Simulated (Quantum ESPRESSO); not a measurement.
# BeCdO2 (invented, CuAu-ordered zincblende type): band edges, effective masses and transport, part 6 of 7

Wanted: the gap, valleys, effective masses and constant-relaxation-time transport of BeCdO2 (invented, CuAu-ordered zincblende type).

Quantum ESPRESSO 7.5; DFT PBE, scalar-relativistic, plane waves, GBRV ultrasoft pseudopotentials.

So far, gap on the ground-state mesh (eV): step 2 (a first look on a coarse mesh) 0.812; step 3 (relaxation) 0.896. The relaxed cell has a = 3.015, c = 4.870 Å (conventional setting).

## 7. Locating the extrema

An extremum need not lie on a mesh point. Small steps around each candidate give slope and curvature, and a Newton step moves towards the true extremum.

bands.in reads:

```
 &control
  verbosity = 'high'
    calculation='bands',
    prefix='x',
    outdir='./tmp',
    pseudo_dir='./pseudo',
 /
 &system
  nbnd = 24
    ibrav=0,
    nat=4,
    ntyp=3,
    ecutwfc=45.0,
    ecutrho=270.0,
    occupations='fixed',
 /
 &electrons
  diago_full_acc = .true.
  diago_thr_init = 1.0d-9
    conv_thr=1.0d-12,
    mixing_beta=0.7,
    electron_maxstep=100,
 /
ATOMIC_SPECIES
 Be      9.0122  Be.upf
 Cd    112.4140  Cd.upf
 O      15.9990  O.upf
CELL_PARAMETERS angstrom
     3.014934969    0.000000000    0.000000000
     0.000000000    3.014934969    0.000000000
     0.000000000    0.000000000    4.869757661
ATOMIC_POSITIONS crystal
 Be     0.000000000   0.000000000   0.000000000
 Cd     0.500000000   0.500000000   0.500000000
 O      0.000000000   0.500000000   0.171344357
 O      0.500000000   0.000000000   0.828655643
K_POINTS crystal
 19
   0.222222222  0.277777778 -0.500000000 1
   0.250000000  0.277777778 -0.500000000 1
   0.222222222  0.305555556 -0.500000000 1
   0.222222222  0.277777778 -0.455133014 1
   0.241864077  0.297419633 -0.500000000 1
   0.241864077  0.258135923 -0.500000000 1
   0.241864077  0.277777778 -0.468274250 1
   0.241864077  0.277777778 -0.531725750 1
   0.222222222  0.297419633 -0.468274250 1
   0.222222222  0.297419633 -0.531725750 1
   0.194444444  0.277777778 -0.500000000 1
   0.222222222  0.250000000 -0.500000000 1
   0.222222222  0.277777778 -0.544866986 1
   0.202580367  0.258135923 -0.500000000 1
   0.202580367  0.297419633 -0.500000000 1
   0.202580367  0.277777778 -0.531725750 1
   0.202580367  0.277777778 -0.468274250 1
   0.222222222  0.258135923 -0.531725750 1
   0.222222222  0.258135923 -0.468274250 1
```

Launch:

```console
$ OMP_NUM_THREADS=1 mpirun -n 4 pw.x -nk 4 -in bands.in > bands.out
```

Log:

```text
[banner, memory and clock lines left out]
Program PWSCF v.7.5

     Atomic positions and unit cell read from directory:
     ./tmp/x.save/

     Message from routine setup:
     using ibrav=0 with symmetry is DISCOURAGED, use correct ibrav instead

     G-vector sticks info

     bravais-lattice index     =            0
     lattice parameter (alat)  =       5.6974  a.u.
     unit-cell volume          =     298.7169 (a.u.)^3
     number of atoms/cell      =            4
     number of atomic types    =            3
     number of electrons       =        28.00
     number of Kohn-Sham states=           24
     kinetic-energy cutoff     =      45.0000  Ry
     charge density cutoff     =     270.0000  Ry
     Exchange-correlation= SLA  PW   PBE  PBE
                           (   1   4   3   4   0   0   0)

     celldm(1)=   5.697401  celldm(2)=   0.000000  celldm(3)=   0.000000
     celldm(4)=   0.000000  celldm(5)=   0.000000  celldm(6)=   0.000000

     crystal axes: (cart. coord. in units of alat)
               a(1) = (   1.000000   0.000000   0.000000 )
               a(2) = (   0.000000   1.000000   0.000000 )
               a(3) = (   0.000000   0.000000   1.615212 )

     reciprocal axes: (cart. coord. in units 2 pi/alat)
               b(1) = (  1.000000  0.000000  0.000000 )
               b(2) = (  0.000000  1.000000  0.000000 )
               b(3) = (  0.000000  0.000000  0.619114 )

     PseudoPot. # 1 for Be read from file:
     ./pseudo/Be.upf
     Pseudo is Ultrasoft, Zval =  4.0
     Using radial grid of  769 points,  6 beta functions with:
                l(1) =   0
                l(2) =   0
                l(3) =   0
                l(4) =   1
                l(5) =   1
                l(6) =   2
     Q(r) pseudized with 10 coefficients,  rinner =    1.000   1.000   1.000
                                                       1.000   1.000

     PseudoPot. # 2 for Cd read from file:
     ./pseudo/Cd.upf
     Pseudo is Ultrasoft + core correction, Zval = 12.0
     Using radial grid of  889 points,  6 beta functions with:
                l(1) =   0
                l(2) =   0
                l(3) =   1
                l(4) =   1
                l(5) =   2
                l(6) =   2
     Q(r) pseudized with  6 coefficients,  rinner =    1.000   1.000   1.000
                                                       1.000   1.000

     PseudoPot. # 3 for O  read from file:
     ./pseudo/O.upf
     Pseudo is Ultrasoft + core correction, Zval =  6.0
     Using radial grid of  737 points,  5 beta functions with:
                l(1) =   0
                l(2) =   0
                l(3) =   1
                l(4) =   1
                l(5) =   2
     Q(r) pseudized with  8 coefficients,  rinner =    0.900   0.900   0.900
                                                       0.900   0.900

     atomic species   valence    mass     pseudopotential
     Be                4.00     9.01220     Be( 1.00)
     Cd               12.00   112.41400     Cd( 1.00)
     O                 6.00    15.99900     O ( 1.00)

      8 Sym. Ops. (no inversion) found

   Cartesian axes

     site n.     atom                  positions (alat units)
         1        Be     tau(   1) = (   0.0000000   0.0000000   0.0000000  )
         2        Cd     tau(   2) = (   0.5000000   0.5000000   0.8076058  )
         3        O      tau(   3) = (   0.0000000   0.5000000   0.2767574  )
         4        O      tau(   4) = (   0.5000000   0.0000000   1.3384541  )

   Crystallographic axes

     site n.     atom                  positions (cryst. coord.)
         1        Be     tau(   1) = (  0.0000000  0.0000000  0.0000000  )
         2        Cd     tau(   2) = (  0.5000000  0.5000000  0.5000000  )
         3        O      tau(   3) = (  0.0000000  0.5000000  0.1713444  )
         4        O      tau(   4) = (  0.5000000  0.0000000  0.8286556  )

     number of k points=    19
                       cart. coord. in units 2pi/alat
        k(    1) = (   0.2222222   0.2777778  -0.3095570), wk =   0.1052632
        k(    2) = (   0.2500000   0.2777778  -0.3095570), wk =   0.1052632
        k(    3) = (   0.2222222   0.3055556  -0.3095570), wk =   0.1052632
        k(    4) = (   0.2222222   0.2777778  -0.2817792), wk =   0.1052632
        k(    5) = (   0.2418641   0.2974196  -0.3095570), wk =   0.1052632
        k(    6) = (   0.2418641   0.2581359  -0.3095570), wk =   0.1052632
        [...]

                       cryst. coord.
        k(    1) = (   0.2222222   0.2777778  -0.5000000), wk =   0.1052632
        k(    2) = (   0.2500000   0.2777778  -0.5000000), wk =   0.1052632
        k(    3) = (   0.2222222   0.3055556  -0.5000000), wk =   0.1052632
        k(    4) = (   0.2222222   0.2777778  -0.4551330), wk =   0.1052632
        k(    5) = (   0.2418641   0.2974196  -0.5000000), wk =   0.1052632
        k(    6) = (   0.2418641   0.2581359  -0.5000000), wk =   0.1052632
        [...]

     Dense  grid:    22337 G-vectors     FFT dimensions: (  30,  30,  50)

     Smooth grid:    12143 G-vectors     FFT dimensions: (  25,  25,  40)

     Dynamical RAM for                 wfc:       0.56 MB

     Dynamical RAM for     wfc (w. buffer):       0.56 MB

     Dynamical RAM for           str. fact:       1.02 MB

     Dynamical RAM for           local pot:       0.00 MB

     Dynamical RAM for          nlocal pot:       1.35 MB

     Dynamical RAM for                qrad:       3.96 MB

     Dynamical RAM for          rho,v,vnew:       2.05 MB

     Dynamical RAM for           G-vectors:       1.37 MB

     Dynamical RAM for          h,s,v(r/c):       0.11 MB

     Dynamical RAM for          <psi|beta>:       0.02 MB

     Dynamical RAM for                 psi:       1.12 MB

     Dynamical RAM for                hpsi:       1.12 MB

     Dynamical RAM for                spsi:       1.12 MB

     Dynamical RAM for      wfcinit/wfcrot:       1.13 MB

     Dynamical RAM for           addusdens:      16.27 MB

     Check: negative core charge=   -0.000002

     The potential is recalculated from file :
     ./tmp/x.save/charge-density

     negative rho (up, down):  2.226E-02 0.000E+00
     Starting wfcs are   22 randomized atomic wfcs +    2 random wfcs

     Band Structure Calculation
     Davidson diagonalization with overlap

     Computing kpt #:     1  of     5 on this pool

     Computing kpt #:     2  of     5 on this pool

     Computing kpt #:     3  of     5 on this pool

     Computing kpt #:     4  of     5 on this pool

     Computing kpt #:     5  of     5 on this pool

     ethr =  1.00E-09,  avg # of iterations = 46.4

     End of band structure calculation

          k = 0.2222 0.2778-0.3096 (  1526 PWs)   bands (ev):

   -90.0508  -9.4883  -8.9595   0.3989   0.5596   0.6277   0.7044   1.0645
     2.8494   3.9755   5.0695   5.6909   6.1071   7.5370  11.3782  15.5235
    17.1275  18.4604  18.7688  20.3263  21.9434  22.4084  25.5084  25.7927

          k = 0.2500 0.2778-0.3096 (  1526 PWs)   bands (ev):

   -90.0508  -9.4470  -8.9536   0.4845   0.5086   0.6383   0.6936   1.0762
     2.9167   3.8780   5.0260   5.5960   6.0735   7.5284  11.5034  15.5069
    17.3606  18.2972  18.6571  20.2424  21.9579  22.3906  25.4319  25.5972

          k = 0.2222 0.3056-0.3096 (  1528 PWs)   bands (ev):

   -90.0508  -9.4387  -8.9617   0.4491   0.5186   0.6296   0.7267   1.0826
     2.8450   3.9043   4.9477   5.7410   6.0991   7.5180  11.5077  15.3758
    16.9366  18.6418  18.9373  20.1884  22.0014  22.4013  25.4436  25.6113

          k = 0.2222 0.2778-0.2818 (  1527 PWs)   bands (ev):

   -90.0508  -9.4903  -8.9575   0.3958   0.5598   0.6216   0.7126   1.0636
     2.8555   3.9841   5.0725   5.6748   6.1093   7.5332  11.3688  15.5150
    17.1358  18.4429  18.8205  20.3261  21.9429  22.4097  25.4729  25.6381

     [... levels at further points cut ...]
          k = 0.2222 0.2581-0.2899 (  1526 PWs)   bands (ev):

   -90.0508  -9.5233  -8.9589   0.3555   0.5893   0.6253   0.6970   1.0500
     2.8534   4.0345   5.1603   5.6519   6.1199   7.5407  11.2924  15.5553
    17.3180  18.2938  18.7023  20.4597  21.8845  22.4331  25.5341  25.8722

     XML data file, pseudopotentials, collected wavefunctions
```

The job ended after 3 s (4 MPI ranks of Arm Neoverse V2, shared host; peak memory 0.09 GiB).

## 8. Search between mesh points

bands.in reads:

```
 &control
  verbosity = 'high'
    calculation='bands',
    prefix='x',
    outdir='./tmp',
    pseudo_dir='./pseudo',
 /
 &system
  nbnd = 24
    ibrav=0,
    nat=4,
    ntyp=3,
    ecutwfc=45.0,
    ecutrho=270.0,
    occupations='fixed',
 /
 &electrons
  diago_full_acc = .true.
  diago_thr_init = 1.0d-9
    conv_thr=1.0d-12,
    mixing_beta=0.7,
    electron_maxstep=100,
 /
ATOMIC_SPECIES
 Be      9.0122  Be.upf
 Cd    112.4140  Cd.upf
 O      15.9990  O.upf
CELL_PARAMETERS angstrom
     3.014934969    0.000000000    0.000000000
     0.000000000    3.014934969    0.000000000
     0.000000000    0.000000000    4.869757661
ATOMIC_POSITIONS crystal
 Be     0.000000000   0.000000000   0.000000000
 Cd     0.500000000   0.500000000   0.500000000
 O      0.000000000   0.500000000   0.171344357
 O      0.500000000   0.000000000   0.828655643
K_POINTS crystal
 19
   0.242159067  0.241190439 -0.500000000 1
   0.251418326  0.241190439 -0.500000000 1
   0.242159067  0.250449699 -0.500000000 1
   0.242159067  0.241190439 -0.485044338 1
   0.248706352  0.247737724 -0.500000000 1
   0.248706352  0.234643154 -0.500000000 1
   0.248706352  0.241190439 -0.489424750 1
   0.248706352  0.241190439 -0.510575250 1
   0.242159067  0.247737724 -0.489424750 1
   0.242159067  0.247737724 -0.510575250 1
   0.232899808  0.241190439 -0.500000000 1
   0.242159067  0.231931180 -0.500000000 1
   0.242159067  0.241190439 -0.514955662 1
   0.235611782  0.234643154 -0.500000000 1
   0.235611782  0.247737724 -0.500000000 1
   0.235611782  0.241190439 -0.510575250 1
   0.235611782  0.241190439 -0.489424750 1
   0.242159067  0.234643154 -0.510575250 1
   0.242159067  0.234643154 -0.489424750 1
```

Log:

```text
[banner, memory and clock lines left out]
Program PWSCF v.7.5

     Atomic positions and unit cell read from directory:
     ./tmp/x.save/

     Message from routine setup:
     using ibrav=0 with symmetry is DISCOURAGED, use correct ibrav instead

     G-vector sticks info

     bravais-lattice index     =            0
     lattice parameter (alat)  =       5.6974  a.u.
     unit-cell volume          =     298.7169 (a.u.)^3
     number of atoms/cell      =            4
     number of atomic types    =            3
     number of electrons       =        28.00
[...]
17.5260  18.1368  18.6077  20.4605  21.8697  22.4297  25.5375  25.9296

          k = 0.2514 0.2412-0.3096 (  1524 PWs)   bands (ev):

[...]
k = 0.2422 0.2504-0.3096 (  1524 PWs)   bands (ev):

[...]
k = 0.2422 0.2412-0.3003 (  1522 PWs)   bands (ev):

[...]
[... levels at further points cut ...]
          k = 0.2422 0.2346-0.3030 (  1523 PWs)   bands (ev):

[...]
2.8629   4.0370   5.2003   5.6193   6.1185   7.5438  11.2826  15.5652
    17.5166  18.1501  18.6032  20.5023  21.8552  22.4396  25.5497  25.9740

     XML data file, pseudopotentials, collected wavefunctions
```

The job ended after 2.9 s (4 MPI ranks; peak memory 0.09 GiB; 11 s of CPU time).

(Part 6 of 7 ends here.)

[Launcher and loader lines and one remark on files are left out of these logs.]

[Logs are printed without paths, hosts, clocks, repeated set-up lines and the standing remarks that a program may print on its own settings, such as how far it seeks lower states.]

[Hosts, paths, dates, database ids (printed as entryN), source tags and the programs' standing remarks are cut or masked in the printed files.]
